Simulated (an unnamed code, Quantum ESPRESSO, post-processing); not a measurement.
# 1T-CaF2, 2 layers, AB stacking in a field-effect set-up, part 5 of 8

Wanted: induced charge and band edges of 1T-CaF2, 2 layers, AB stacking beside a charged plate.

Quantum ESPRESSO 7.5; plane-wave DFT, LDA, GBRV ultrasoft pseudopotentials; geometry by the unnamed code with PAW datasets.

So far. Step 7 (Self-consistent run: charge -0.0444 e against a gate): The run needed 19 iterations to bring the estimated error under 1e-07 Ry. Step 8 (Density by pp.x): The density integrates to 48.044 electrons, as the 48.04 of the input ask.

## Step 11: SCF with pw.x: charge 0.0444 e against a gate

g2.in reads:

```
&control
  prefix = 'g2'
  outdir = './out'
  pseudo_dir = './pseudo'
  calculation = 'scf'
  tprnfor = .true.
  tefield = .true.
  dipfield = .true.
  gate = .true.
/
&system
  ibrav = 0
  nat = 6
  ntyp = 2
  ecutwfc = 40
  ecutrho = 200
  occupations = 'smearing'
  smearing = 'fd'
  degauss = 0.004
  edir = 3
  emaxpos = 0.188166
  eopreg = 0.01
  eamp = 0.0
  zgate = 0.200166
  block = .true.
  block_1 = 0.131144
  block_2 = 0.269189
  block_height = 2.0
  tot_charge = 0.0444
  nbnd = 30
/
&electrons
  conv_thr = 1e-07
  mixing_beta = 0.4
  electron_maxstep = 120
  mixing_mode = 'local-TF'
  startingpot = 'file'
/
ATOMIC_SPECIES
  F   18.9984  f_lda_v1.4.uspp.F.UPF
  Ca  40.0780  ca_lda_v1.uspp.F.UPF
CELL_PARAMETERS angstrom
  3.71760397327160 0.00000000000000 0.00000000000000
  -1.85880198663580 3.21953948206317 -0.00000000000000
  0.00000000000000 -0.00000000000000 28.97589045900000
ATOMIC_POSITIONS crystal
  F   0.666666666667 0.333333333333 0.412265980106
  Ca  0.000000000000 0.000000000000 0.443100215094
  F   0.333333333333 0.666666666667 0.472933245501
  F   0.000000000000 0.000000000000 0.527066751513
  Ca  0.333333333333 0.666666666667 0.556899780819
  F   0.666666666667 0.333333333333 0.587734026968
K_POINTS automatic
  12 12 1 0 0 0
```

Launch:

```
$ cp -r out/g1.save out/g2.save
$ OMP_NUM_THREADS=1 mpirun -n 4 pw.x -nk 4 -in g2.in > g2.out
```

Output:

```text
[banner, memory and clock lines left out]
Program PWSCF v.7.5 starts
[...]
Message from routine setup:
[...]
number of electrons       =        47.96
     number of Kohn-Sham states=           30
     kinetic-energy cutoff     =      40.0000  Ry
     charge density cutoff     =     200.0000  Ry
[...]
number of k points=    19  Fermi-Dirac smearing, width (Ry)=  0.0040
[...]
Dense  grid:   111679 G-vectors     FFT dimensions: (  36,  36, 250)
[...]
The initial density is read from file :
[...]
negative rho (up, down):  3.422E-04 0.000E+00
[...]
Starting wfcs are   36 randomized atomic wfcs
[...]
negative rho (up, down):  2.381E-04 0.000E+00
[...]
estimated scf accuracy    <       0.04360592 Ry
[...]
negative rho (up, down):  4.450E-04 0.000E+00
[...]
estimated scf accuracy    <       0.03478259 Ry
[...]
negative rho (up, down):  2.307E-03 0.000E+00
[...]
estimated scf accuracy    <       0.01992284 Ry
[...]
negative rho (up, down):  4.669E-03 0.000E+00
[...]
estimated scf accuracy    <       0.00908859 Ry
[...]
negative rho (up, down):  4.252E-03 0.000E+00
[...]
estimated scf accuracy    <       0.00432102 Ry
[...]
negative rho (up, down):  4.592E-03 0.000E+00
[...]
estimated scf accuracy    <       0.00180087 Ry
[...]
negative rho (up, down):  2.660E-03 0.000E+00
[...]
estimated scf accuracy    <       0.00090742 Ry
[...]
negative rho (up, down):  2.212E-03 0.000E+00
[...]
estimated scf accuracy    <       0.00058636 Ry
[...]
negative rho (up, down):  5.306E-04 0.000E+00
[...]
estimated scf accuracy    <       0.00045338 Ry
[...]
negative rho (up, down):  7.125E-04 0.000E+00
[...]
estimated scf accuracy    <       0.00041181 Ry
[...]
negative rho (up, down):  1.213E-03 0.000E+00
[...]
estimated scf accuracy    <       0.00014064 Ry
[...]
negative rho (up, down):  8.387E-04 0.000E+00
[...]
estimated scf accuracy    <       0.00013832 Ry
[...]
negative rho (up, down):  5.586E-04 0.000E+00
[...]
estimated scf accuracy    <       0.00003257 Ry
[...]
negative rho (up, down):  4.568E-04 0.000E+00
[...]
estimated scf accuracy    <       0.00003399 Ry
[...]
negative rho (up, down):  3.658E-04 0.000E+00
[...]
estimated scf accuracy    <       0.00001645 Ry
[...]
negative rho (up, down):  3.903E-04 0.000E+00
[...]
estimated scf accuracy    <       0.00000840 Ry
[...]
negative rho (up, down):  6.411E-04 0.000E+00
[...]
estimated scf accuracy    <       0.00000511 Ry
[...]
negative rho (up, down):  5.195E-04 0.000E+00
[...]
estimated scf accuracy    <       0.00000089 Ry
[...]
negative rho (up, down):  4.719E-04 0.000E+00
[...]
estimated scf accuracy    <       0.00000028 Ry
[...]
negative rho (up, down):  4.352E-04 0.000E+00
[...]
Total length         54.2089 bohr
[...]
estimated scf accuracy    <       0.00000012 Ry
[...]
negative rho (up, down):  3.994E-04 0.000E+00
[...]
Computed dipole along edir(3) :
[...]
Dipole                0.5092 Ry au,          1.2944 Debye
        Dipole field          0.0027 Ry au,
        Potential amp.       -0.2964 Ry
        Total length         54.2089 bohr
[...]
the Fermi energy is    -6.2481 ev
!    total energy              =    -339.36554487 Ry
     estimated scf accuracy    <       0.00000004 Ry
     smearing contrib. (-TS)   =      -0.00085069 Ry
     internal energy E=F+TS    =    -339.36469418 Ry
[...]
one-electron contribution =   -3914.93721734 Ry
     hartree contribution      =    1963.42285425 Ry
     xc contribution           =     -60.33697882 Ry
     ewald contribution        =    1665.40787866 Ry
     electric field correction =       0.00139241 Ry
     gate field correction     =       7.07737667 Ry
     convergence has been achieved in  21 iterations
     negative rho (up, down):  3.994E-04 0.000E+00
[...]
Total force =     0.031398     Total SCF correction =     0.000335
[...]
```

This step gave:

- Fermi energy: -6.248 eV

## Step 12: Valence density

g2.rho.in reads:

```
&inputpp
  prefix = 'g2'
  outdir = './out'
  filplot = 'g2.rho.dat'
  plot_num = 0
/
```

Launch:

```
$ OMP_NUM_THREADS=1 mpirun -n 4 pp.x -in g2.rho.in > g2.rho.out
```

This step gave:

* electrons by integration: 47.96 e

## Step 13: Potential by pp.x

The vacuum level is read from the electrostatic potential (plot_num = 11), averaged over planes.

g2.pot.in reads:

```
&inputpp
  prefix = 'g2'
  outdir = './out'
  filplot = 'g2.pot.dat'
  plot_num = 11
/
```

Launch:

```
$ OMP_NUM_THREADS=1 mpirun -n 4 pp.x -in g2.pot.in > g2.pot.out
```

## Step 14: Bands along a path: charge 0.0444 e against a gate

g2.bands.in reads:

```
&control
  prefix = 'g2.bands'
  outdir = './out'
  pseudo_dir = './pseudo'
  calculation = 'bands'
  tefield = .true.
  dipfield = .true.
  gate = .true.
/
&system
  ibrav = 0
  nat = 6
  ntyp = 2
  ecutwfc = 40
  ecutrho = 200
  occupations = 'smearing'
  smearing = 'fd'
  degauss = 0.004
  edir = 3
  emaxpos = 0.188166
  eopreg = 0.01
  eamp = 0.0
  zgate = 0.200166
  block = .true.
  block_1 = 0.131144
  block_2 = 0.269189
  block_height = 2.0
  tot_charge = 0.0444
  nbnd = 30
/
&electrons
  conv_thr = 1e-07
  mixing_beta = 0.4
  electron_maxstep = 120
  mixing_mode = 'local-TF'
/
ATOMIC_SPECIES
  F   18.9984  f_lda_v1.4.uspp.F.UPF
  Ca  40.0780  ca_lda_v1.uspp.F.UPF
CELL_PARAMETERS angstrom
  3.71760397327160 0.00000000000000 0.00000000000000
  -1.85880198663580 3.21953948206317 -0.00000000000000
  0.00000000000000 -0.00000000000000 28.97589045900000
ATOMIC_POSITIONS crystal
  F   0.666666666667 0.333333333333 0.412265980106
  Ca  0.000000000000 0.000000000000 0.443100215094
  F   0.333333333333 0.666666666667 0.472933245501
  F   0.000000000000 0.000000000000 0.527066751513
  Ca  0.333333333333 0.666666666667 0.556899780819
  F   0.666666666667 0.333333333333 0.587734026968
K_POINTS crystal_b
4
  0.0000000000 0.0000000000 0.0000000000 14
  0.5000000000 0.0000000000 0.0000000000 14
  0.3333333333 0.3333333333 0.0000000000 14
  0.0000000000 0.0000000000 0.0000000000 1
```

Launch:

```
$ cp -r out/g2.save out/g2.bands.save
$ cp out/g2.xml out/g2.bands.xml
$ OMP_NUM_THREADS=1 mpirun -n 4 pw.x -nk 4 -in g2.bands.in > g2.bands.out
```

Output:

```text
[banner, memory and clock lines left out]
Program PWSCF v.7.5 starts
[citation notice left out]

[...]
Message from routine setup:
[...]
bravais-lattice index     =            0
     lattice parameter (alat)  =       7.0253  a.u.
     unit-cell volume          =    2340.4010 (a.u.)^3
     number of atoms/cell      =            6
     number of atomic types    =            2
     number of electrons       =        47.96
     number of Kohn-Sham states=           30
     kinetic-energy cutoff     =      40.0000  Ry
     charge density cutoff     =     200.0000  Ry
     Exchange-correlation= SLA  PZ   NOGX NOGC
                           (   1   1   0   0   0   0   0)

[...]
PseudoPot. # 1 for F  read from file:
     ./pseudo/f_lda_v1.4.uspp.F.UPF
     Pseudo is Ultrasoft, Zval =  7.0
     Generated by new atomic code, or converted to UPF format
     Using radial grid of  799 points,  4 beta functions with:
                l(1) =   0
                l(2) =   0
                l(3) =   1
                l(4) =   1
     Q(r) pseudized with  8 coefficients,  rinner =    0.950   0.950   0.950

     PseudoPot. # 2 for Ca read from file:
     ./pseudo/ca_lda_v1.uspp.F.UPF
     Pseudo is Ultrasoft + core correction, Zval = 10.0
     Generated by new atomic code, or converted to UPF format
     Using radial grid of  845 points,  6 beta functions with:
                l(1) =   0
                l(2) =   0
                l(3) =   1
                l(4) =   1
                l(5) =   2
                l(6) =   2
     Q(r) pseudized with  8 coefficients,  rinner =    1.500   1.500   1.500
                                                       1.500   1.500

     atomic species   valence    mass     pseudopotential
     F                 7.00    18.99840     F ( 1.00)
     Ca               10.00    40.07800     Ca( 1.00)

      6 Sym. Ops. (no inversion) found ( 6 have fractional translation)

                                    s                        frac. trans.

      isym =  1     identity

 cryst.   s( 1) = (     1          0          0      )
                  (     0          1          0      )
                  (     0          0          1      )

 cart.    s( 1) = (  1.0000000  0.0000000  0.0000000 )
                  (  0.0000000  1.0000000  0.0000000 )
                  (  0.0000000  0.0000000  1.0000000 )

      isym =  2     120 deg rotation - cryst. axis [0,0,1]

 cryst.   s( 2) = (     0          1          0      )
                  (    -1         -1          0      )
                  (     0          0          1      )

 cart.    s( 2) = ( -0.5000000 -0.8660254  0.0000000 )
                  (  0.8660254 -0.5000000  0.0000000 )
                  (  0.0000000  0.0000000  1.0000000 )

      isym =  3     120 deg rotation - cryst. axis [0,0,-1]

 cryst.   s( 3) = (    -1         -1          0      )
                  (     1          0          0      )
                  (     0          0          1      )

 cart.    s( 3) = ( -0.5000000  0.8660254  0.0000000 )
                  ( -0.8660254 -0.5000000  0.0000000 )
                  (  0.0000000  0.0000000  1.0000000 )

      isym =  4     inv. 180 deg rotation - cart. axis [1,0,0]

 cryst.   s( 4) = (    -1          0          0      )
                  (     1          1          0      )
                  (     0          0          1      )

 cart.    s( 4) = ( -1.0000000  0.0000000  0.0000000 )
                  (  0.0000000  1.0000000  0.0000000 )
                  (  0.0000000  0.0000000  1.0000000 )

      isym =  5     inv. 180 deg rotation - cryst. axis [0,1,0]

 cryst.   s( 5) = (     1          1          0      )
                  (     0         -1          0      )
                  (     0          0          1      )

 cart.    s( 5) = (  0.5000000  0.8660254  0.0000000 )
                  (  0.8660254 -0.5000000  0.0000000 )
                  (  0.0000000  0.0000000  1.0000000 )

      isym =  6     inv. 180 deg rotation - cryst. axis [1,1,0]

 cryst.   s( 6) = (     0         -1          0      )
                  (    -1          0          0      )
                  (     0          0          1      )

 cart.    s( 6) = (  0.5000000 -0.8660254  0.0000000 )
                  ( -0.8660254 -0.5000000  0.0000000 )
                  (  0.0000000  0.0000000  1.0000000 )

[...]
number of k points=    43  Fermi-Dirac smearing, width (Ry)=  0.0040
[...]
Dense  grid:   111679 G-vectors     FFT dimensions: (  36,  36, 250)

     Smooth grid:    79967 G-vectors     FFT dimensions: (  30,  30, 225)

     Adding charged plate to compensate the charge of the system - add_gatefield
     see PRB 89, 245406 (2014), works only for 2D systems perpendicular to z
                                i.e. 3rd lattice vector is (0,0,c)

        prefactor of the potential in [Ha a.u.]:     0.006527
               position of the gate within cell:     0.20017
         ion-gate + gate-gate contribution to the total energy:     7.077377
                         gate-gate contribution:     0.002645

        Adding potential to prevent charge spilling into region of the gate
        Potential is linearly increased and decreased within the first/last eopreg of block_size
        block_size =  0.13805 in units of unit cell length
        block_height =  2.00000 in Ry

     The potential is recalculated from file :
     ./out/g2.bands.save/charge-density

     negative rho (up, down):  3.994E-04 0.000E+00

     Adding external electric field

     Computed dipole along edir(3) :
        Elec. dipole         -2.7223 Ry au,         -6.9194 Debye
        Ion. dipole          -2.7196 Ry au,         -6.9125 Debye
        Dipole                0.5092 Ry au,          1.2944 Debye
        Dipole field          0.0027 Ry au,

        Potential amp.       -0.2964 Ry
        Total length         54.2089 bohr

     Starting wfcs are   36 randomized atomic wfcs

     Band Structure Calculation
     Davidson diagonalization with overlap

     Computing kpt #:     1  of    11 on this pool

     Computing kpt #:     2  of    11 on this pool

     Computing kpt #:     3  of    11 on this pool

     Computing kpt #:     4  of    11 on this pool

     Computing kpt #:     5  of    11 on this pool

     Computing kpt #:     6  of    11 on this pool

     Computing kpt #:     7  of    11 on this pool

     Computing kpt #:     8  of    11 on this pool

     Computing kpt #:     9  of    11 on this pool
     c_bands:  1 eigenvalues not converged

     Computing kpt #:    10  of    11 on this pool

     Computing kpt #:    11  of    11 on this pool

     ethr =  2.09E-10,  avg # of iterations = 79.9

     End of band structure calculation

          k = 0.0000 0.0000 0.0000 (  9933 PWs)   bands (ev):

   -42.0702 -41.8908 -26.2735 -25.5739 -25.3266 -25.0939 -23.2456 -23.2456
   -23.0678 -23.0678 -23.0311 -22.6975  -8.5052  -8.4053  -8.4053  -7.9368
    -7.9368  -7.6324  -6.9640  -6.8993  -6.8993  -6.6627  -6.6340  -6.6340
     0.5049   1.3970   2.1143   2.5096   2.6044   2.6044

          k = 0.0357 0.0206 0.0000 (  9935 PWs)   bands (ev):

   -42.0698 -41.8903 -26.2738 -25.5826 -25.3289 -25.0962 -23.2466 -23.2372
   -23.0688 -23.0656 -23.0268 -22.7015  -8.5076  -8.4027  -8.4011  -7.9302
    -7.9298  -7.6413  -6.9638  -6.9060  -6.9031  -6.6546  -6.6375  -6.6357
     0.5316   1.4164   2.1326   2.5045   2.5929   2.6121

[...]
```

Numbers from this step:

| Quantity | Value |
| --- | --- |
| valence top, on the run's zero | -6.422 eV |
| conduction bottom, on the run's zero | 0.5049 eV |
| gap by band count | 6.927 eV |

Band numbers count within the set of bands kept for display. Electronic bands along the path, in eV, zero at the Fermi level; v1 is the highest filled band, c1 the lowest empty one:

```tsv
point	v4	v3	v2	v1	c1
Γ	-0.65	-0.41	-0.39	-0.39	6.75
halfway	-0.57	-0.48	-0.41	-0.24	7.78
M	-0.70	-0.63	-0.36	-0.18	7.93
halfway	-0.67	-0.51	-0.40	-0.21	8.07
K	-0.53	-0.53	-0.44	-0.25	8.22
halfway	-0.63	-0.46	-0.41	-0.22	8.01
Γ	-0.65	-0.41	-0.39	-0.39	6.75
```

Along this path the valence top lies between Γ and M and the conduction bottom at Γ.

## Step 15: Induced charge

The planar mean oscillates, so the rows of the table below give means over windows of 1.62 Å about each position, cut where the curve ends. Its maxima inside the range that stand out by 2 % of the span (Å: e/Å³): 11.9: 2.3e-4, 13.4: 1.5e-4, 15.1: -4.5e-5, 17.0: 7.2e-5. Its minima: 11.5: -0.00248, 12.3: -0.00165, 13.8: -4.0e-4, 15.4: -2.4e-4, 17.4: -1.0e-4.

Table of planar mean by z; means over each step:

```tsv
z (Å)	planar mean (e/Å³)
7.29	-2.0e-7
8.91	-1.9e-5
10.53	-9.0e-4
12.15	-0.00110
13.77	-1.1e-4
15.39	-1.0e-4
17.01	-4.0e-5
18.63	-1.0e-5
20.25	-5.7e-8
```

Running integral, electrons below z against z:

z (Å), running integral, electrons below z (e/Å²) and a bar from the least value:
```
        8    0.00000 ##############################
        9    0.00000 ##############################
       10   -0.00008 #############################
       11   -0.00088 #######################
       12   -0.00246 ##########
       13   -0.00330 ###
       14   -0.00340 ##
       15   -0.00350 ##
       16   -0.00363 #
       17   -0.00365 #
       18   -0.00370 
       19   -0.00371 
       20   -0.00371 
       21   -0.00371 
       22   -0.00371 
       23   -0.00371 
       24   -0.00371 
       25   -0.00371 
       26   -0.00371 
       27   -0.00371 
       28   -0.00371
```

[end of part 5 of 8]

[Logs are printed without paths, hosts, clocks, repeated set-up lines and the standing remarks that a program may print on its own settings, such as how far it seeks lower states.]

[Hosts, paths, dates, database ids (printed as entryN), source tags and the programs' standing remarks are cut or masked in the printed files.]

[Maps of the electrostatic potential energy from the unnamed code leave out the sawtooth potential of an applied field or a dipole correction, so their vacuum need not be flat; planar profiles and work functions include it.]
